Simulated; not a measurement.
## λ, α²F and ρ(T) of Au-Ag-Ag-Au stack of (111) layers

The plan: relax Au-Ag-Ag-Au stack of (111) layers, check its phonons, and, if the lattice is stable, compute its Eliashberg function and ρ(T).

Program: an electronic-structure code. Level of theory: DFT PBEsol, scalar-relativistic, plane waves, PAW; PAW set soft_1. Results are calculated unless marked as measured.

### Step 1. The starting structure

The cell holds 4 atoms: 2 Au and 2 Ag. Its edges and angles: a = 2.892 Å, b = 2.892 Å, c = 18.084 Å, α = 90.0°, β = 90.0°, γ = 120.0°. Vacuum lies along c.

### Step 2. Relaxing cell and atoms

The structure is brought to rest under this functional.

input.yaml

```yaml
crystal:
  lattice:
    - [2.89207, 0.0, 0.0]
    - [-1.44603, 2.5046, 0.0]
    - [0.0, 0.0, 18.08409]
  atoms:
    - { symbol: Au, position: [0.0, 0.0, 0.30413478] }
    - { symbol: Ag, position: [0.33333333, 0.66666667, 0.43471159] }
    - { symbol: Ag, position: [0.66666667, 0.33333333, 0.56528841] }
    - { symbol: Au, position: [0.0, 0.0, 0.69586522] }
  periodic: [true, true, false]
kpoints:
  mp_grid: { grid: [12, 12, 1] }
hamiltonian:
  xc: pbesol
  pseudopotentials: { kind: paw, paw: { folder: soft_1 }, xc_functional: pbe }
scf:
  occupations: { method: gaussian, width: 0.1 }
output:
  forces: true
  stress: true
  eigenvalues: true
relax:
  adjacent_minimum: "off"
  f_tol: 0.005
  max_steps: 80
  cell: { stress_2d_tol: 0.02 }
```

The run is started by

```console
> dft run input.yaml --threads 4 --pin off --max-ram 12288MiB --backend cpu --events-out ev --progress --plain --runs-dir out
```

Numbers of over 12 decimals in the logs are rounded to 6 here.

What it wrote:

```text
Warning: crystal.periodic: the lattice vector that does not repeat stood 0.000° off the slab's normal, 18.084 Å along it as the deck builds it. The run solves the slab on a vector along the normal, 37.968 Å long, with every atom where it was (on the deck's vector they left 11.00 Å outside them, and the widest stretch free of ions among them is 2.36 Å). A fractional position that the run reports is one of the run's ce [...]
crystal.periodic: the lattice vector that does not repeat stood 0.000° off the slab's normal, 18.084 Å along it as the deck builds it. The run solves the slab on a vector along the normal, 37.968 Å long, with every atom where it was (on the deck's vector they left 11.00 Å outside them, and the widest stretch free of ions among them is 2.36 Å). A fractional position that the run reports is one of the run's cell, which [...]
Engine: dft, aarch64-unknown-linux-gnu
Pseudopotentials: kind: paw
Pseudopotential: Au, paw, valence charge 19, recommended cutoff 420 eV (normal), soft_1/Au.paw
Pseudopotential: Ag, paw, valence charge 19, recommended cutoff 420 eV (normal), soft_1/Ag.paw
Functional definition: PBEsol
  exchange = pbesol_x
  correlation = pbesol_c
Crystal: 4 atoms, lattice volume = 275.022 Å³
Basis set: ecut = 420 eV, 5371 PW (Γ), exchange–correlation on 40×40×512 points (8 copies of the dense FFT grid, shifted against one another)
Bands: 46, of which v1, the nominal top of the filled ones, is band 38 counted from 1 (37 counted from 0)
Symmetry: 12 space group operations
Space group: P-3m1 (ITA 164), of the structure as read, at distance tolerance 6.5e-5 Å
k-points: 19 of 144
Non-local potential: Au, projectors of the file, l = 0: 3, l = 1: 2, l = 2: 2, l = 3: 1
Non-local potential: Ag, projectors of the file, l = 0: 3, l = 1: 2, l = 2: 2, l = 3: 1
PAW form: soft (Blöchl's): semilocal exchange-correlation on the pseudo side does not see the compensation charge
PAW frozen core: Au, regenerated for the run's functional, and the local potential with it (the file was generated under x = pbe(κ = 0.804, μ = 0.219515), c = pbe(β = 0.066725))
PAW frozen core: Ag, regenerated for the run's functional, and the local potential with it (the file was generated under x = pbe(κ = 0.804, μ = 0.219515), c = pbe(β = 0.066725))
PAW one-centre angular grid: Au, 590 points (default); XC on 64 Gauss nodes
PAW one-centre angular grid: Ag, 590 points (default); XC on 64 Gauss nodes
Initial density: superposition of atomic densities (neutral atoms: chi_scale 0, normalization atom)
Initial wavefunctions: pseudopotential atomic-orbital guess
Functional: x = pbesol(κ = 0.804, μ = 0.123457), c = pbesol(β = 0.046)
SCF iter   1: F=—  HF=-41062.783386 eV  |F-HF|=—  |Δ(HF+E_count)|=         —  Δρ=3.79e-2  dr2=4.60e0  ethr=3.10e-3  ⟨swp⟩=16.7  Hψ=6460  notcnv=0  defer=12
preconditioner: auto → LDOS  [metal: Δε(μ)=0.062 eV  Ē_g=8.725 eV  σ=0.100 eV  W_gap=0.33  n_scr=26 (ndim 8)  ℏωp=14.9 eV  f_vac=0.716  D(μ)=3.37/eV (n_scr^D=18)  β→1.0]
SCF iter   2: F=—  HF=-41062.405521 eV  |F-HF|=—  |Δ(HF+E_count)|=   3.78e-1  Δρ=3.78e-2  dr2=3.04e0  ethr=3.10e-3  ⟨swp⟩=3.3  Hψ=2325  notcnv=0  defer=37
SCF iter   3: F=—  HF=-41061.555335 eV  |F-HF|=—  |Δ(HF+E_count)|=   8.50e-1  Δρ=5.85e-3  dr2=1.45e-1  ethr=3.10e-3  ⟨swp⟩=2.8  Hψ=2015  notcnv=0  defer=39
SCF iter   4: F=—  HF=-41061.547125 eV  |F-HF|=—  |Δ(HF+E_count)|=   8.21e-3  Δρ=2.91e-3  dr2=3.73e-2  ethr=1.90e-4  ⟨swp⟩=2.9  Hψ=2034  notcnv=0  defer=39
SCF iter   5: F=—  HF=-41061.541448 eV  |F-HF|=—  |Δ(HF+E_count)|=   5.68e-3  Δρ=7.50e-4  dr2=6.47e-3  ethr=4.91e-5  ⟨swp⟩=3.2  Hψ=1726  notcnv=0  defer=39
SCF iter   6: F=—  HF=-41061.541203 eV  |F-HF|=—  |Δ(HF+E_count)|=   2.44e-4  Δρ=3.83e-4  dr2=4.35e-4  ethr=8.52e-6  ⟨swp⟩=3.3  Hψ=1857  notcnv=0  defer=39
SCF iter   7: F=—  HF=-41061.541087 eV  |F-HF|=—  |Δ(HF+E_count)|=   1.16e-4  Δρ=1.57e-4  dr2=7.98e-5  ethr=5.72e-7  ⟨swp⟩=4.1  Hψ=2057  notcnv=0  defer=39
SCF iter   8: F=—  HF=-41061.541281 eV  |F-HF|=—  |Δ(HF+E_count)|=   1.94e-4  Δρ=6.57e-5  dr2=2.32e-5  ethr=1.05e-7  ⟨swp⟩=2.6  Hψ=1657  notcnv=0  defer=39
SCF iter   9: F=—  HF=-41061.541280 eV  |F-HF|=—  |Δ(HF+E_count)|=   7.58e-7  Δρ=2.50e-5  dr2=1.00e-6  ethr=3.05e-8  ⟨swp⟩=3.5  Hψ=1700  notcnv=0  defer=39
SCF iter  10: F=—  HF=-41061.541280 eV  |F-HF|=—  |Δ(HF+E_count)|=   1.66e-7  Δρ=4.81e-6  dr2=1.63e-7  ethr=1.32e-9  ⟨swp⟩=3.7  Hψ=2144  notcnv=0  defer=39
iter 11 did not close the SCF: its close was put off until two iterations running show no level that it waits for move by more than its bar (scf_convergence_deferred on its scf_iter line)
SCF iter  11: F=-41061.541280 eV  HF=-41061.541280 eV  |F-HF|=3.41e-8  |Δ(HF+E_count)|=   2.31e-7  Δρ=1.96e-6  dr2=2.14e-8  ethr=1.32e-10  ⟨swp⟩=23.1  Hψ=5461  notcnv=0
iter 12 did not close the SCF: its close was put off until two iterations running show no level that it waits for move by more than its bar (scf_convergence_deferred on its scf_iter line)
SCF iter  12: F=-41061.541280 eV  HF=-41061.541280 eV  |F-HF|=1.52e-9  |Δ(HF+E_count)|=   4.23e-8  Δρ=1.47e-6  dr2=5.37e-9  ethr=2.81e-11  ⟨swp⟩=6.2  Hψ=3680  notcnv=0
SCF iter  13: F=-41061.541280 eV  HF=-41061.541280 eV  |F-HF|=1.38e-9  |Δ(HF+E_count)|=   3.93e-9  Δρ=2.16e-7  dr2=3.98e-10  ethr=7.06e-12  ⟨swp⟩=5.8  Hψ=3597  notcnv=0
SCF 1 converged in 13 iterations: F = -41061.541280 eV  dr2 = 3.98e-10
  greatest PAW one-centre occupation: 1.001 electrons in one spin orbital (limit 2), on the Ag atom at site 2 (counted from 0), in its partial waves of l = 0
relax step   1: F+E_penalty+E_count = -41061.54128031 eV  Δ(F+E_penalty+E_count) = +0.000e0 eV  max|allowed force component| = 1.586e-1 eV/Å  Δτ_max = 0.0000 Å  P = -7.390 N/m  Ω = 275.022 Å³  fix = [c, alpha, beta]  reactions: c -0.000 N/m  (13 SCF iters, dr2 threshold 1.00e-7 eV, accepted)
Crystal: 4 atoms, lattice volume = 255.095 Å³
Basis set: ecut = 420 eV, 5035 PW (Γ), exchange–correlation on 40×40×512 points (8 copies of the dense FFT grid, shifted against one another)
Initial density: handed on by an earlier stage of this run
Initial wavefunctions: those handed on with the density
iter 1 solved again at ethr=1.93e-4 eV; its pass at ethr=3.10e-3 eV (dr2=1.47e-1 eV) is discarded
SCF iter   1: F=—  HF=-41061.583696 eV  |F-HF|=—  |Δ(HF+E_count)|=         —  Δρ=6.84e-3  dr2=1.46e-1  ethr=1.93e-4  ⟨swp⟩=2.9  Hψ=6532  notcnv=0
preconditioner: auto → LDOS  [metal: Δε(μ)=0.043 eV  Ē_g=9.856 eV  σ=0.100 eV  W_gap=0.23  n_scr=26 (ndim 8)  ℏωp=15.4 eV  f_vac=0.720  D(μ)=3.86/eV (n_scr^D=20)  β→1.0]
[...]
iter 11 did not close the SCF: its close was put off until two iterations running show no level that it waits for move by more than its bar (scf_convergence_deferred on its scf_iter line)
SCF iter  11: F=-41061.634920 eV  HF=-41061.634920 eV  |F-HF|=2.34e-9  |Δ(HF+E_count)|=   6.22e-9  Δρ=8.27e-7  dr2=3.50e-9  ethr=1.05e-10  ⟨swp⟩=5.5  Hψ=3657  notcnv=0
SCF iter  12: F=-41061.634920 eV  HF=-41061.634920 eV  |F-HF|=9.68e-10  |Δ(HF+E_count)|=   2.99e-9  Δρ=1.44e-7  dr2=1.61e-10  ethr=4.60e-12  ⟨swp⟩=4.4  Hψ=3156  notcnv=0
SCF 3 converged in 12 iterations: F = -41061.634920 eV  dr2 = 1.61e-10
relax step   3: F+E_penalty+E_count = -41061.63492034 eV  Δ(F+E_penalty+E_count) = -8.917e-2 eV  max|allowed force component| = 6.537e-2 eV/Å  Δτ_max = 0.0991 Å  P = -1.488 N/m  Ω = 263.350 Å³  energy of the carried Pulay correction = +1.036e-3 eV  fix = [c, alpha, beta]  reactions: c -0.000 N/m  (12 SCF iters, dr2 threshold 4.00e-7 eV, accepted)
[...]
relax step   4: F+E_penalty+E_count = -41061.64177800 eV  Δ(F+E_penalty+E_count) = -6.858e-3 eV  max|allowed force component| = 6.288e-2 eV/Å  Δτ_max = 0.0218 Å  P = -0.693 N/m  Ω = 261.033 Å³  energy of the carried Pulay correction = +1.247e-3 eV  fix = [c, alpha, beta]  reactions: c -0.000 N/m  (10 SCF iters, dr2 threshold 4.00e-7 eV, accepted)
[...]
relax step   5: F+E_penalty+E_count = -41061.64742701 eV  Δ(F+E_penalty+E_count) = -5.649e-3 eV  max|allowed force component| = 4.799e-3 eV/Å  Δτ_max = 0.0576 Å  P = +0.139 N/m  Ω = 257.656 Å³  energy of the carried Pulay correction = +1.558e-3 eV  fix = [c, alpha, beta]  reactions: c +0.000 N/m  (10 SCF iters, dr2 threshold 4.00e-7 eV, accepted)
[...]
relax step   6: F+E_penalty+E_count = -41061.64742824 eV  Δ(F+E_penalty+E_count) = -1.224e-6 eV  max|allowed force component| = 1.933e-3 eV/Å  Δτ_max = 0.0007 Å  P = -0.031 N/m  Ω = 257.876 Å³  energy of the carried Pulay correction = +1.538e-3 eV  fix = [c, alpha, beta]  reactions: c -0.000 N/m  (7 SCF iters, dr2 threshold 1.65e-8 eV, accepted)
[...]
relax step   7: F+E_penalty+E_count = -41061.64743362 eV  Δ(F+E_penalty+E_count) = -5.383e-6 eV  max|allowed force component| = 2.646e-5 eV/Å  Δτ_max = 0.0002 Å  P = +0.001 N/m  Ω = 257.835 Å³  energy of the carried Pulay correction = +1.542e-3 eV  fix = [c, alpha, beta]  reactions: c +0.000 N/m  (10 SCF iters, dr2 threshold 8.49e-10 eV, accepted)
Initial wavefunctions: pseudopotential atomic-orbital guess (no wavefunctions were taken with the density)
iter 1 solved again at ethr=6.42e-7 eV; its pass at ethr=3.10e-3 eV (dr2=4.88e-4 eV) is discarded
SCF iter   1: F=—  HF=-41061.645474 eV  |F-HF|=—  |Δ(HF+E_count)|=         —  Δρ=7.69e-5  dr2=2.49e-6  ethr=6.42e-7  ⟨swp⟩=5.8  Hψ=10516  notcnv=0
SCF iter   2: F=—  HF=-41061.645673 eV  |F-HF|=—  |Δ(HF+E_count)|=   1.99e-4  Δρ=3.93e-5  dr2=3.01e-6  ethr=3.28e-9  ⟨swp⟩=4.1  Hψ=2545  notcnv=0
SCF iter   3: F=—  HF=-41061.645672 eV  |F-HF|=—  |Δ(HF+E_count)|=   8.33e-7  Δρ=1.48e-5  dr2=4.54e-7  ethr=3.28e-9  ⟨swp⟩=2.8  Hψ=1724  notcnv=0
SCF iter   4: F=—  HF=-41061.645672 eV  |F-HF|=—  |Δ(HF+E_count)|=   7.01e-8  Δρ=2.87e-6  dr2=4.58e-8  ethr=5.97e-10  ⟨swp⟩=3.9  Hψ=2166  notcnv=0
SCF iter   5: F=—  HF=-41061.645672 eV  |F-HF|=—  |Δ(HF+E_count)|=   2.05e-8  Δρ=9.36e-7  dr2=2.29e-8  ethr=6.02e-11  ⟨swp⟩=2.6  Hψ=1560  notcnv=0
SCF iter   6: F=—  HF=-41061.645672 eV  |F-HF|=—  |Δ(HF+E_count)|=   5.62e-9  Δρ=4.86e-7  dr2=7.45e-9  ethr=3.01e-11  ⟨swp⟩=2.0  Hψ=1321  notcnv=0
SCF iter   7: F=—  HF=-41061.645672 eV  |F-HF|=—  |Δ(HF+E_count)|=   1.84e-9  Δρ=4.84e-7  dr2=4.90e-10  ethr=9.80e-12  ⟨swp⟩=3.2  Hψ=1407  notcnv=0
SCF iter   8: F=—  HF=-41061.645672 eV  |F-HF|=—  |Δ(HF+E_count)|=   1.92e-9  Δρ=7.76e-8  dr2=3.84e-11  ethr=1.00e-12  ⟨swp⟩=3.0  Hψ=1547  notcnv=0
SCF iter   9: F=—  HF=-41061.645672 eV  |F-HF|=—  |Δ(HF+E_count)|=  8.51e-10  Δρ=2.38e-8  dr2=2.73e-12  ethr=1.00e-12  ⟨swp⟩=1.7  Hψ=1113  notcnv=0
SCF iter  10: F=-41061.645672 eV  HF=-41061.645672 eV  |F-HF|=2.91e-11  |Δ(HF+E_count)|=  1.24e-10  Δρ=2.36e-8  dr2=1.70e-12  ethr=1.00e-12  ⟨swp⟩=14.0  Hψ=6105  notcnv=0
SCF 8 converged in 10 iterations: F = -41061.645672 eV  dr2 = 1.70e-12
relax step   8: F+E_penalty+E_count = -41061.64567182 eV  Δ(F+E_penalty+E_count) = +1.762e-3 eV  max|allowed force component| = 2.705e-4 eV/Å  Δτ_max = 0.0000 Å  P = +0.016 N/m  Ω = 257.835 Å³  fix = [c, alpha, beta]  reactions: c +0.000 N/m  stress off target by 1.58e-2 N/m on what of the cell is left free  SCF on the basis re-selected at this cell (its energy is not comparable with the rows above)  (10 SCF iters)
basis re-selected at this cell: Δ(F+E_penalty+E_count) = +1.762e-3 eV, ΔP = +0.014 N/m vs the last step (what re-selecting the basis moved, of the pressure what is left beyond the Pulay correction that the steps carried, after the strain that the cell walked since its last selection, with what the two solves' SCF thresholds leave and, on support functions, any second-order correction that the steps lacked; it is no m [...]
SCF converged after 10 iterations
Free energy (F): -41061.645672 eV
Harris-Foulkes:  -41061.645672 eV  (|F-HF|=2.91e-11)
Internal energy: -41061.623883 eV  (E = F + TS)
E sigma→0 (E₀):  -41061.634777 eV
Entropy (-TS):   -0.021789 eV (-5.447 meV/atom)
Fermi energy:    -5.166321 eV
--- Per-component energies (eV) ---
  E_band       = -2719.223358
  E_kinetic    = 2091.158601
  E_local      = -497023.298714  (includes V_loc(G=0)·N_el)
  E_nonlocal   = 271.707007
  E_hartree    = 247330.196886
  E_xc         = -743.615540
  E_vxc        = -922.871327  (∫ρ·V_xc dr)
  E_paw        = -26956.338088  (= ΣΔE_a)
  E_vpaw       = -1796.316384  (= ΣTr[D̂ρ^β])
  E_aug_tail   = 0.003937  (compensation charges beyond the density's cutoff)
  E_ewald      = 233967.297495
  E_core_change = 1.264534  (= ΣΔE_core)
  E_smearing   = -0.021789  (= −TS)
  E_closure    = -0.000000  (closes the sum)
  Σ components = -41061.645672   (vs F -41061.645672, Δ=0.00e0)
--- Forces (eV/Å), atoms counted from 1 ---
  atom   1  Au     0.00000000     0.00000000    -0.00022655
  atom   2  Ag     0.00000000    -0.00000000    -0.00027050
  atom   3  Ag     0.00000000     0.00000000     0.00027050
  atom   4  Au    -0.00000000    -0.00000000     0.00022655
  max |Σ_I F_I| component: 0.00e0 eV/Å
--- 2D stress c σ (N/m, compression-positive) ---
        0.015845       0.000000       0.000000
       -0.000000       0.015845       0.000000
        0.000000       0.000000       0.000000
  P = ½ c Tr σ = 0.0158 N/m
--- Band table (eV; the first three rows and the last of 19) ---
  k-point 0: bands = [... 34 lower, -8.5739, -7.5885, -7.5885, -7.5350, -7.5350, -6.5560, -5.3842, -0.7081 (-0.7094°), ... 4 higher]
  k-point 1: bands = [... 34 lower, -8.2184, -7.9605, -7.9134, -7.6145, -7.5554, -6.0793, -4.7953, -0.5811 (-0.5821°), ... 4 higher]
  k-point 2: bands = [... 34 lower, -8.5417, -8.4359, -7.6844, -7.6175, -7.6089, -5.2892, -3.5796, -0.1880 (-0.1886°), ... 4 higher]
  k-point 18: bands = [... 34 lower, -7.9186, -7.7496, -2.1263, -1.4921, -1.0840, -1.0840, 0.0810, 0.0810, ... 4 higher]
  ° read free of the cell's end (the report's vacuum.weakly_bound_levels)
--- Relaxed structure (7 steps of the walk, 7 accepted, 1 SCFs on fresh bases) ---
  F+E_penalty+E_count = -41061.64567182 eV   max|allowed force component| = 2.705e-4 eV/Å   (the final SCF, on the basis selected at the relaxed cell)
  cell:  # Å, volume = 257.8347 Å³
    - [2.800242, -2.7950952423627076e-6, 0]
    - [-1.400118, 2.425082, 0]
    - [0, 0, 37.968177]
  atoms:
    - { symbol: Au, position: [-5.200661747411868e-19, 5.200697712496049e-19, 0.143004] }
    - { symbol: Ag, position: [0.333333, 0.666667, 0.207101] }
    - { symbol: Ag, position: [0.666667, 0.333333, 0.269194] }
    - { symbol: Au, position: [5.200661747411883e-19, -5.200697712496034e-19, 0.333292] }
```

It took 38 s on 4 threads of Arm Neoverse V2, shared host; peak memory 0.73 GiB; 2.4 min of CPU time.

The steps of the relaxation:

| step | energy less that of the first step (eV) | largest force component (eV/Å) | volume (Å³) |
| --- | --- | --- | --- |
| 1 | 0.0000 | 0.1586 | 275.02 |
| 2 | -0.0045 | 0.4292 | 255.09 |
| 3 | -0.0936 | 0.0654 | 263.35 |
| 4 | -0.1005 | 0.0629 | 261.03 |
| 5 | -0.1061 | 0.0048 | 257.66 |
| 6 | -0.1061 | 0.0019 | 257.88 |
| 7 | -0.1062 | 0.0000 | 257.83 |
| 8* | -0.1044 | 0.0003 | 257.83 |

Relaxation steps marked * repeat the geometry before them on a plane-wave basis chosen anew for their cell, so energy and pressure can jump there.

Forces are held to the 12 operations that the run works with; a distortion that breaks them can't arise in this run.

| cell as run | before | after | change |
| --- | --- | --- | --- |
| a (Å) | 2.892 | 2.800 | -3.2 % |
| b (Å) | 2.892 | 2.800 | -3.2 % |

The atoms that moved most (Å, along periodic axes as changes of fractional coordinates times the final cell, across vacuum about the mean position):

| atom | dx | dy | dz | length |
| --- | --- | --- | --- | --- |
| Au1 | 0.000 | 0.000 | -0.070 | 0.070 |
| Au4 | 0.000 | 0.000 | 0.070 | 0.070 |

Final coordinates:

```cif
data_structure
_symmetry_space_group_name_H-M 'P 1'
_symmetry_Int_Tables_number 1
_cell_length_a 2.8002
_cell_length_b 2.8002
_cell_length_c 37.9682
_cell_angle_alpha 90.000
_cell_angle_beta 90.000
_cell_angle_gamma 120.000
_cell_volume 257.83
loop_
_atom_site_label
_atom_site_type_symbol
_atom_site_fract_x
_atom_site_fract_y
_atom_site_fract_z
_atom_site_occupancy
Au1 Au 0.00000 0.00000 0.14300 1
Ag2 Ag 0.33333 0.66667 0.20710 1
Ag3 Ag 0.66667 0.33333 0.26919 1
Au4 Au 0.00000 0.00000 0.33329 1
```

This step gave:

* metallic on mesh: yes
* gap on the k-mesh: 0 eV

The relaxation ends with a largest force component of 2.7e-4 eV/Å.

### Step 3. Tight relaxation

Phonons are second derivatives about the minimum, so the remaining forces must be small: the thresholds are tightened.

input.yaml, the sections that differ from step 2:

```yaml
crystal:
  lattice:
    - [2.8002416218, -2.7951e-06, 0.0]
    - [-1.4001183903, 2.4250817787, 0.0]
    - [0.0, 0.0, 37.9681770654]
  atoms:
    - { symbol: Au, position: [0.0, 0.0, 0.1430041304] }
    - { symbol: Ag, position: [0.3333333333, 0.6666666667, 0.207101494] }
    - { symbol: Ag, position: [0.6666666667, 0.3333333333, 0.2691944833] }
    - { symbol: Au, position: [0.0, 0.0, 0.3332918469] }
  periodic: [true, true, false]
scf:
  occupations: { method: methfessel_paxton, width: 0.2 }
relax:
  adjacent_minimum: "off"
  f_tol: 0.001
  max_steps: 60
  cell: { stress_2d_tol: 0.002 }
# kpoints, hamiltonian, output: as in step 2
```

What it wrote:

```text
[the first part of the log is left out]
  E_ewald      = 233888.887242
  E_core_change = 1.264534  (= ΣΔE_core)
  E_smearing   = -0.019941  (= −TS)
  E_closure    = 0.000000  (closes the sum)
  Σ components = -41061.644595   (vs F -41061.644595, Δ=0.00e0)
--- Forces (eV/Å), atoms counted from 1 ---
  atom   1  Au    -0.00000000     0.00000000     0.00003616
  atom   2  Ag     0.00000000    -0.00000000    -0.00012691
  atom   3  Ag     0.00000000     0.00000000     0.00012691
  atom   4  Au     0.00000000    -0.00000000    -0.00003616
[...]
° read free of the cell's end (the report's vacuum.weakly_bound_levels)
--- Relaxed structure (4 steps of the walk, 4 accepted, 1 SCFs on fresh bases) ---
[...]
cell:  # Å, volume = 258.0891 Å³
    - [2.801623, -2.7964627134109545e-6, 0]
    - [-1.400809, 2.426278, 0]
    - [0, 0, 37.9681770654]
  atoms:
    - { symbol: Au, position: [1.3568932146226761e-19, 1.3568932146226692e-19, 0.143139] }
    - { symbol: Ag, position: [0.333333, 0.666667, 0.207135] }
    - { symbol: Ag, position: [0.666667, 0.333333, 0.269161] }
    - { symbol: Au, position: [-1.3568932146226725e-19, -1.3568932146226692e-19, 0.333157] }
[key lines of the parts left out:]
P = ½ c Tr σ = -0.0002 N/m
```

Elapsed: 25 s, on 4 threads; peak memory 0.73 GiB; 96 s of CPU time.

Relaxation path:

| step | energy less that of the first step (eV) | largest force component (eV/Å) | volume (Å³) |
| --- | --- | --- | --- |
| 1 | 0.0000 | 0.0067 | 257.83 |
| 2 | 0.0000 | 0.0040 | 258.03 |
| 3 | 0.0000 | 0.0018 | 258.18 |
| 4 | 0.0000 | 0.0001 | 258.09 |
| 5 | 0.0000 | 0.0001 | 258.09 |

The log counts 1 steps on a newly chosen plane-wave basis, not all of them marked here; energy and pressure can jump at such steps.

| cell as run | before | after | change |
| --- | --- | --- | --- |
| a (Å) | 2.800 | 2.802 | +0.0 % |
| b (Å) | 2.800 | 2.802 | +0.0 % |

Final coordinates:

```xyz
4
Lattice="2.8016 0.0000 0.0000 -1.4008 2.4263 0.0000 0.0000 0.0000 37.9682" Properties=species:S:1:pos:R:3
Au    0.0000    0.0000    5.4347
Ag    0.0000    1.6175    7.8645
Ag    1.4008    0.8088   10.2195
Au    0.0000    0.0000   12.6494
```

(Continued in part 2 of 4.)

[Logs are printed without paths, hosts, clocks, repeated set-up lines and the standing remarks that a program may print on its own settings, such as how far it seeks lower states.]

[Hosts, paths, dates, database ids (printed as entryN), source tags and the programs' standing remarks are cut or masked in the printed files.]
